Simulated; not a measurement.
# Simulated STM of Pd(110)-(3x1)-S, longbridge site, part 3 of 4

Aim: Tersoff-Hamann images and vacuum spectra of Pd(110)-(3x1)-S, longbridge site.

Plane-wave DFT, PBE, built-in PAW (the session's first sound run).

So far, work function, upper face (eV): step 2 (relaxation) 5.05.

## Step 3: Images and spectra (continued)

Level of this step: plane-wave DFT, PBE, built-in PAW; Tersoff-Hamann images.

Band density in the cb plane at fractional x = 0.500, with atoms of Pd and S within 0.2 Å of it.

Ten steps, logarithmic in the rise over the least value, from '0' (0.00 Å⁻³) to '9' (0.70 Å⁻³), each cell a mean:
```
00000112333100013331124555310000000000000000
00000124676410246764124666420000000000000000
00000136898521368986213554310000000000000000
00000136898621378986301232210000000000000000
00000136898521368985200111100000000000000000
00000014665310146753100000000000000000000000
00000001232100012321000000000000000000000000
00000001222100012221000000000000000000000000
00000014565310246653100000000000000000000000
00000136898621368986200000000000000000000000
00000137999630379996310000000000000000000000
00000137999631379996310000000000000000000000
00000025777520257875200000000000000000000000
00000012443210124442100000000000000000000000
00000001121100011211000000000000000000000000
00000013444210124542000000000000000000000000
00000025787520257874100111000000000000000000
00000136898621368986301222100000000000000000
00000136898621368986312443210000000000000000
00000135788521257875214565320000000000000000
00000113454310134542124666420000000000000000
00001011221100011110124324310000000000000000
```
Columns run along c (16.0 Å, from fractional 0.28 to 0.94 of the cell), rows up along b (8.3 Å). Atoms in or near the plane, at fractional coordinates: Pd at (0.41, 0.17), Pd at (0.41, 0.50), Pd at (0.41, 0.83), Pd at (0.53, 0.17), Pd at (0.53, 0.50), Pd at (0.53, 0.83), S at (0.63, 0.00).

Band density in the cb plane at fractional x = 0.500, with atoms of Pd and S within 0.2 Å of it.

Ten steps, logarithmic in the rise over the least value, from '0' (0.0 Å⁻³) to '9' (1.7 Å⁻³), each cell a mean:
```
00001112333210123331124445420000000000000000
00001135776421257764224555310000000000000000
00001247999731479986322443210000000000000000
00001258999741479997411222100000000000000000
00001247898631368986311111000000000000000000
00001124666421246664210000000000000000000000
00001112333200122321100000000000000000000000
00001111232100122321111000000000000000000000
00001124565421246654211000000000000000000000
00001247898631378986311000000000000000000000
00001258999741489997421000000000000000000000
00001247999731479997421000000000000000000000
00001135777521357875311000000000000000000000
00001112444210134432111000000000000000000000
00001111222100012221000000000000000000000000
00001113454310134543110000000000000000000000
00001136787521357875310000000000000000000000
00001247999731479997411111100000000000000000
00001247999741479997412332210000000000000000
00001236888631368875323454310000000000000000
00001123555310135543124555320000000000000000
00011111222100112211123224320000000000000000
```
Columns run along c (16.0 Å, from fractional 0.28 to 0.94 of the cell), rows up along b (8.3 Å). Atoms in or near the plane, at fractional coordinates: Pd at (0.41, 0.17), Pd at (0.41, 0.50), Pd at (0.41, 0.83), Pd at (0.53, 0.17), Pd at (0.53, 0.50), Pd at (0.53, 0.83), S at (0.63, 0.00).

By hand: a state at energy E under a flat barrier decays with κ = 0.512 √(barrier in eV) Å⁻¹. For the window at +0.05 V the mean barrier is 5.07 − (+0.03) = 5.05 eV, so κ = 1.15 Å⁻¹ for states at the zone centre; the fit gives 1.26 Å⁻¹. It is larger, as for states with momentum along the surface, which decay faster.

Over the biases and setpoints the corrugation runs from 0.43 to 1.5 Å.

## Step 4: Another functional: hamiltonian.xc = "rpbe"

This step: plane-wave DFT, RPBE, built-in PAW; Tersoff-Hamann images, but for the change named below.

The geometry is kept and the functional is RPBE; other changes against the main runs: but for the change named below files.

input.yaml reads:

```yaml
crystal:
  lattice:
    - [3.89, 0.0, 0.0]
    - [0.0, 8.2519361364, 0.0]
    - [0.0, 0.0, 24.0532955901]
  atoms:
    - { symbol: Pd, position: [0.0, 0.0, 0.3533819292] }
    - { symbol: Pd, position: [0.0, 0.33333333, 0.3533819292] }
    - { symbol: Pd, position: [0.0, 0.66666667, 0.3533819292] }
    - { symbol: Pd, position: [0.5, 0.16666667, 0.4105600687] }
    - { symbol: Pd, position: [0.5, 0.5, 0.4105600687] }
    - { symbol: Pd, position: [0.5, 0.83333333, 0.4105600687] }
    - { symbol: Pd, position: [0.0, 0.0, 0.4689440399] }
    - { symbol: Pd, position: [0.0, 0.3336126434, 0.4695991796] }
    - { symbol: Pd, position: [0.0, 0.6663873566, 0.4695991796] }
    - { symbol: Pd, position: [0.5, 0.1672026871, 0.5303016325] }
    - { symbol: Pd, position: [0.5, 0.5, 0.5295966141] }
    - { symbol: Pd, position: [0.5, 0.8327973129, 0.5303016325] }
    - { symbol: Pd, position: [0.0, 0.0, 0.5869084399] }
    - { symbol: Pd, position: [0.0, 0.3369046438, 0.5853316187] }
    - { symbol: Pd, position: [0.0, 0.6630953562, 0.5853316187] }
    - { symbol: S, position: [0.5, 0.0, 0.6313735583] }
kpoints:
  mp_grid: { grid: [16, 8, 1] }
hamiltonian:
  xc: rpbe
scf:
  occupations: { method: fermi_dirac, width: 0.05 }
  convergence: { dr2_threshold: 1.0e-09 }
  n_extra_bands: 31
efield:
  axis: 3
  dipole_correction: true
  ramp_position: 0.97
  ramp_width: 0.06
output:
  band_densities: [{ e_range: [-0.4, 0] }, { e_range: [0, 0.4] }]
  write_potential: true
  write_density: true
  volumetric_format: npy
```

Command:

```bash
dft run input.yaml --threads 4 --pin off --max-ram 12288MiB --backend cpu --events-out ev --progress --plain --runs-dir out
```

Numbers of over 12 decimals in the logs are rounded to 6 here.

Output:

```text
[...]
Crystal: 16 atoms, lattice volume = 772.112 Å³
Basis set: ecut = 420 eV, 15143 PW (Γ)
Bands: 169, of which v1, the nominal top of the filled ones, is band 138 counted from 1 (137 counted from 0)
Symmetry: 4 space group operations
[...]
k-points: 45 of 128
[...]
SCF iter   1: F=—  HF=-105609.825092 eV  |F-HF|=—  |Δ(HF+E_count)|=         —  Δρ=7.91e-3  dr2=1.42e0  ethr=1.77e-3  p=-0.038 e·Å  D=-8.85e-3 V/Å  ΔV_dip=0.21 eV  dr2_dipole=1.36e-2  V_vac-E_F(+/−)=4.76/4.55 eV  ⟨swp⟩=7.8  Hψ=32496  notcnv=0  defer=392
[...]
SCF iter  16: F=-105609.760477 eV  HF=-105609.760477 eV  |F-HF|=2.62e-10  |Δ(HF+E_count)|=  3.35e-10  Δρ=1.34e-7  dr2=2.57e-10  ethr=1.00e-12  p=-0.064 e·Å  D=-1.51e-2 V/Å  ΔV_dip=0.36 eV  dr2_dipole=1.07e-12  V_vac-E_F(+/−)=4.94/4.58 eV  ⟨swp⟩=3.0  Hψ=15511  notcnv=0
SCF 1 converged in 16 iterations: F = -105609.760477 eV  dr2 = 2.57e-10
[...]
SCF converged after 16 iterations
Free energy (F): -105609.760477 eV
[...]
Internal energy: -105609.475766 eV  (E = F + TS)
E sigma→0 (E₀):  -105609.618121 eV
Entropy (-TS):   -0.284711 eV (-17.794 meV/atom)
Fermi energy:    2.588515 eV
Dipole field:    D = -0.015082 V/Å  (p = -0.064353 e·Å, saw-weighted, corrected)
Work function:   Φ+ = 4.9430 eV   Φ− = 4.5802 eV
[...]
--- Band table (eV; the first three rows and the last of 45) ---
  k-point 0: bands = [... 134 lower, 2.4030, 2.4620, 2.4638, 2.6581, 2.6617, 2.7390, 2.7410, 2.7964, ... 27 higher]
  k-point 1: bands = [... 134 lower, 2.4585, 2.4704, 2.5846, 2.6912, 2.7135, 2.7531, 2.7783, 2.9817, ... 27 higher]
  k-point 2: bands = [... 134 lower, 2.4768, 2.5369, 2.5911, 2.6248, 2.6548, 2.7716, 2.8058, 3.0612, ... 27 higher]
  k-point 44: bands = [... 134 lower, 2.5667, 2.5976, 2.6223, 2.6647, 2.7040, 2.8042, 3.1307, 3.1952, ... 27 higher]
--- Band densities, each state counted as filled ---
  window                                       electrons  max residual (eV)  cut levels
  e_range: [-0.4, 0]                           15.890625             3.8e-6           0
  e_range: [0, 0.4]                             7.156250             6.5e-5           0
```

Elapsed: 5.8 min, on 4 threads of Arm Neoverse V2, shared host; peak memory 6.7 GiB.

This step gave:

| Item | Value |
| --- | --- |
| energy at zero smearing | -105609.6181 eV |
| work function, upper face | 4.943 eV |
| work function, lower face | 4.580 eV |
| dipole along the normal | -0.06435 e·Å |
| decay constant at -0.4 V | 1.325 Å⁻¹ |
| decay constant at +0.4 V | 1.271 Å⁻¹ |
| step between the vacuum levels | 0.3628 eV |

Tip height over the top atom over a1 and a2. Constant current at the density 1.385e-05 e/Å^3, sample bias -0.4 V.

Ten even steps from '0' (2.31 Å) to '9' (3.32 Å), each cell a mean:
```
555667788999999999988776655
555667888999999999988876655
556677888999999999988877665
555667788899999999888776655
555666777888888888877766655
555556666677777777666665555
555555555555555555555555555
444444444444444444444444444
333333332222222222223333333
333332221111000011112223333
333222211100000000111222233
333322221110000001112222333
333333322221111112222333333
444444433333333333333444444
444445555555555555555554444
555555566666666666666555555
555566677778888887777666555
555667778889999998887776655
556667788999999999988776665
555677888999999999988877655
555667888999999999988876655
555667788999999999988776655
```
Columns: a1 from 0 to 0.963; rows upwards: a2 from 0 to 0.967.

Tip height over the top atom over a1 and a2. Constant current at the density 1.374e-05 e/Å^3, sample bias +0.4 V.

Ten even steps from '0' (2.43 Å) to '9' (3.46 Å), each cell a mean:
```
566677888999999999988877666
555667788899999999888776655
445556677788888888777665554
334445556666777766665554443
233333444455555555444433333
222222223333333333332222222
222221111111111111111112222
222211111000000000011111222
222211110000000000001111222
222111110000000000001111122
222111110000000000001111122
222111110000000000001111122
222111110000000000001111122
222211111000000000011111222
222221111111111111111112222
222222222222222222222222222
222333344444444444444333322
333444555666666666655544433
444556667777888877776665544
555667778889999998887776655
556677888999999999988877665
666677889999999999998877666
```
Columns: a1 from 0 to 0.963; rows upwards: a2 from 0 to 0.967.

The work function comes to 4.94 eV, -0.13 eV from the first level.

## Step 5: Another functional: hamiltonian.xc = "r2scan"

This step: plane-wave DFT, r2SCAN, built-in PAW; Tersoff-Hamann images, but for the change named below.

The geometry is kept and the functional is r2SCAN; other changes against the main runs: but for the change named below files and cutoff 420 → 500.

input.yaml, as its differences from that of step 4:

```diff
@@ -25,3 +25,3 @@
 hamiltonian:
-  xc: rpbe
+  xc: r2scan
 scf:
```

Output:

```text
[...]
Crystal: 16 atoms, lattice volume = 772.112 Å³
Basis set: ecut = 500 eV, 19535 PW (Γ), exchange–correlation on 120×256×720 points (64 copies of the dense FFT grid, shifted against one another)
Bands: 169, of which v1, the nominal top of the filled ones, is band 138 counted from 1 (137 counted from 0)
Symmetry: 4 space group operations
[...]
k-points: 45 of 128
[...]
SCF iter   1: F=—  HF=-105685.961362 eV  |F-HF|=—  |Δ(HF+E_count)|=         —  Δρ=1.24e-2  dr2=1.47e0  dr2_τ=1.64e-1  ethr=1.77e-3  p=-0.038 e·Å  D=-8.85e-3 V/Å  ΔV_dip=0.21 eV  dr2_dipole=5.93e-4  V_vac-E_F(+/−)=5.16/4.94 eV  ⟨swp⟩=7.4  Hψ=33434  notcnv=0  defer=446
[...]
SCF iter  21: F=-105686.079653 eV  HF=-105686.079653 eV  |F-HF|=5.82e-11  |Δ(HF+E_count)|=  1.46e-11  Δρ=1.05e-7  dr2=2.75e-10  dr2_τ=6.01e-12  ethr=1.00e-12  p=-0.079 e·Å  D=-1.84e-2 V/Å  ΔV_dip=0.44 eV  dr2_dipole=6.34e-13  V_vac-E_F(+/−)=5.19/4.75 eV  ⟨swp⟩=6.7  Hψ=15660  notcnv=0
SCF 1 converged in 21 iterations: F = -105686.079653 eV  dr2 = 2.75e-10
[...]
SCF converged after 21 iterations
an eigenvalue changed by more than its tolerance at an iteration that met the thresholds in force, so the SCF went on 2 times, its first undamped step at iteration 17: the last check found none over its tolerance
Free energy (F): -105686.079653 eV
[...]
Internal energy: -105685.812967 eV  (E = F + TS)
E sigma→0 (E₀):  -105685.946310 eV
Entropy (-TS):   -0.266686 eV (-16.668 meV/atom)
Fermi energy:    2.340624 eV
Dipole field:    D = -0.018399 V/Å  (p = -0.078508 e·Å, saw-weighted, corrected)
Work function:   Φ+ = 5.1922 eV   Φ− = 4.7496 eV
[...]
--- Band table (eV; the first three rows and the last of 45) ---
  k-point 0: bands = [... 134 lower, 2.1151, 2.2218, 2.2273, 2.4145, 2.4249, 2.5002, 2.5042, 2.5565, ... 27 higher]
  k-point 1: bands = [... 134 lower, 2.2059, 2.2195, 2.3423, 2.4524, 2.4737, 2.5135, 2.5424, 2.7920, ... 27 higher]
  k-point 2: bands = [... 134 lower, 2.2303, 2.2904, 2.3462, 2.3830, 2.4147, 2.5334, 2.5707, 2.8922, ... 27 higher]
  k-point 44: bands = [... 134 lower, 2.3048, 2.3558, 2.3707, 2.4118, 2.4667, 2.6199, 2.9677, 3.0190, ... 27 higher]
--- Band densities, each state counted as filled ---
  window                                       electrons  max residual (eV)  cut levels
  e_range: [-0.4, 0]                           14.906250             3.6e-6           0
  e_range: [0, 0.4]                             6.750000             1.1e-5           0
```

It took 13 min on 4 threads; peak memory 9.4 GiB.

Numbers from this step:

| Property | Result |
| --- | --- |
| energy at zero smearing | -105685.9463 eV |
| work function, upper face | 5.192 eV |
| work function, lower face | 4.750 eV |
| dipole along the normal | -0.07851 e·Å |
| decay constant at -0.4 V | 1.379 Å⁻¹ |
| decay constant at +0.4 V | 1.310 Å⁻¹ |
| step between the vacuum levels | 0.4426 eV |

Tip height over the top atom over a1 and a2. Constant current at the density 9.761e-06 e/Å^3, sample bias -0.4 V.

Ten even steps from '_' (2.29 Å) to '@' (3.32 Å):
```
++++++****####%%%%%%@@@@@@@@@@@@@@@@@@@@@@%%%%%%####****++++
++++++****####%%%%%%@@@@@@@@@@@@@@@@@@@@@@%%%%%%####****++++
++++******####%%%%@@@@@@@@@@@@@@@@@@@@@@@@@@%%%%####******++
++++******####%%%%%%@@@@@@@@@@@@@@@@@@@@@@%%%%%%####******++
++++++******######%%%%%%%%%%@@@@@@%%%%%%%%%%######******++++
++++++++++********##########################********++++++++
++++++++++++++++++++**********************++++++++++++++++++
============================================================
==--------------------::::::::::::::::::--------------------
----------::::::::::..........__..........::::::::::--------
::::::::::::::......______________________......::::::::::::
::::::::::::::::......__________________......::::::::::::::
------------::::::::::..................::::::::::----------
============--------------------------------------==========
================++++++++++++++++++++++++++++++==============
++++++++++++++****************##****************++++++++++++
++++++++******########%%%%%%%%%%%%%%%%%%########******++++++
++++++******####%%%%%%%%@@@@@@@@@@@@@@%%%%%%%%####******++++
++++******####%%%%%%@@@@@@@@@@@@@@@@@@@@@@%%%%%%####******++
++++++****####%%%%@@@@@@@@@@@@@@@@@@@@@@@@@@%%%%####****++++
++++++****####%%%%%%@@@@@@@@@@@@@@@@@@@@@@%%%%%%####****++++
++++++****####%%%%%%@@@@@@@@@@@@@@@@@@@@@@%%%%%%####****++++
```
Columns: a1 from 0 to 0.967; rows upwards: a2 from 0 to 0.984.

Tip height over the top atom over a1 and a2. Constant current at the density 8.584e-06 e/Å^3, sample bias +0.4 V.

Ten even steps from '0' (2.17 Å) to '9' (3.45 Å):
```
777778889999999999999998887777
777778888999999999999988887777
666777788888999999988888777766
666666777788888888888777766666
555555666667777777776666655555
444444455555555555555555444444
333333333333333333333333333333
333322222222211111222222222333
222222211111000000011111222222
222111111100000000000111111122
111111110000000000000001111111
111111111000000000000011111111
222221111100000000000111112222
222222221111110001111112222222
333333322222222222222222333333
333334444444444444444444443333
444445555556666666665555554444
555566666777777777777766666555
666667777888888888888877776666
667777888899999999999888877776
777778888999999999999988887777
777778889999999999999998887777
```
Columns: a1 from 0 to 0.967; rows upwards: a2 from 0 to 0.984.

The work function comes to 5.19 eV, +0.12 eV from the first level.

## Step 6: The same run with other settings

This step: plane-wave DFT, PBE, built-in PAW; Tersoff-Hamann images.

A run with a changed input: it repeats the earlier run that gave the images with kpoints.mp_grid.grid from [16, 8, 1] to [4, 2, 1]; its output block differs too.

input.yaml, as its differences from that of step 5:

```diff
@@ -23,5 +23,5 @@
 kpoints:
-  mp_grid: { grid: [16, 8, 1] }
+  mp_grid: { grid: [4, 2, 1] }
 hamiltonian:
-  xc: r2scan
+  xc: pbe
 scf:
```

Output:

```text
[...]
Crystal: 16 atoms, lattice volume = 772.112 Å³
Basis set: ecut = 420 eV, 15143 PW (Γ)
Bands: 169, of which v1, the nominal top of the filled ones, is band 138 counted from 1 (137 counted from 0)
Symmetry: 4 space group operations
[...]
k-points: 6 of 8
[...]
SCF iter   1: F=—  HF=-105489.764749 eV  |F-HF|=—  |Δ(HF+E_count)|=         —  Δρ=7.84e-3  dr2=1.76e0  ethr=1.77e-3  p=-0.038 e·Å  D=-8.85e-3 V/Å  ΔV_dip=0.21 eV  dr2_dipole=5.32e-2  V_vac-E_F(+/−)=4.79/4.58 eV  ⟨swp⟩=7.7  Hψ=4446  notcnv=0  defer=55
[...]
SCF iter  15: F=-105489.689875 eV  HF=-105489.689875 eV  |F-HF|=8.73e-11  |Δ(HF+E_count)|=   8.16e-9  Δρ=1.93e-7  dr2=7.25e-10  ethr=1.00e-12  p=-0.059 e·Å  D=-1.39e-2 V/Å  ΔV_dip=0.33 eV  dr2_dipole=3.01e-11  V_vac-E_F(+/−)=5.08/4.75 eV  ⟨swp⟩=15.2  Hψ=4039  notcnv=0
SCF 1 converged in 15 iterations: F = -105489.689875 eV  dr2 = 7.25e-10
[...]
SCF converged after 15 iterations
Free energy (F): -105489.689875 eV
[...]
Internal energy: -105489.440509 eV  (E = F + TS)
E sigma→0 (E₀):  -105489.565192 eV
Entropy (-TS):   -0.249366 eV (-15.585 meV/atom)
Fermi energy:    2.450734 eV
Dipole field:    D = -0.013886 V/Å  (p = -0.059251 e·Å, saw-weighted, corrected)
Work function:   Φ+ = 5.0823 eV   Φ− = 4.7483 eV
[...]
--- Band table (eV; the first three rows and the last of 6) ---
  k-point 0: bands = [... 134 lower, 2.2569, 2.3082, 2.3099, 2.5030, 2.5058, 2.5851, 2.5863, 2.6453, ... 27 higher]
  k-point 1: bands = [... 134 lower, 2.3132, 2.3764, 2.4837, 2.5276, 2.5478, 2.6582, 2.6632, 3.0365, ... 27 higher]
  k-point 2: bands = [... 134 lower, 2.1746, 2.2748, 2.2778, 2.3317, 2.4299, 2.4384, 2.4955, 2.5752, ... 27 higher]
  k-point 5: bands = [... 134 lower, 2.4251, 2.4533, 2.4626, 2.5088, 2.5582, 2.6388, 2.9590, 3.0365, ... 27 higher]
--- Band densities, each state counted as filled ---
  window                                       electrons  max residual (eV)  cut levels
  e_range: [-0.4, 0]                           14.250000             3.5e-6           0
  e_range: [0, 0.4]                             8.000000             4.2e-5           0
```

The job ended after 35 s (4 threads; peak memory 2.3 GiB).

```tsv
quantity	this run	earlier run	difference
work function, upper face (eV)	5.082	5.073	0.0091
work function, lower face (eV)	4.748	4.765	-0.016
dipole along the normal (e·Å)	-0.05925	-0.05474	-0.0045
decay constant at -0.4 V (Å⁻¹)	1.368	1.344	0.024
corrugation at -0.4 V, setpoint from 3 Å (Å)	0.8333	1.020	-0.19
decay constant at +0.4 V (Å⁻¹)	1.299	1.293	0.0069
corrugation at +0.4 V, setpoint from 3 Å (Å)	1.097	0.9666	0.13
```

What moves beyond 0.01 in its unit (for the dipole 0.5 % and 5e-5 e·Å, for corrugations under 0.1 Å a tenth of their size): corrugation at -0.4 V, setpoint from 3 Å (-0.187 Å), dipole along the normal (-0.00451 e·Å), corrugation at +0.4 V, setpoint from 3 Å (+0.13 Å), decay constant at -0.4 V (+0.0241 Å⁻¹) and work function, lower face (-0.0163 eV).

The change shows in the results, which are not taken further.

(Part 3 of 4 ends here.)

[Logs are printed without paths, hosts, clocks, repeated set-up lines and the standing remarks that a program may print on its own settings, such as how far it seeks lower states.]

[Hosts, paths, dates, database ids (printed as entryN), source tags and the programs' standing remarks are cut or masked in the printed files.]
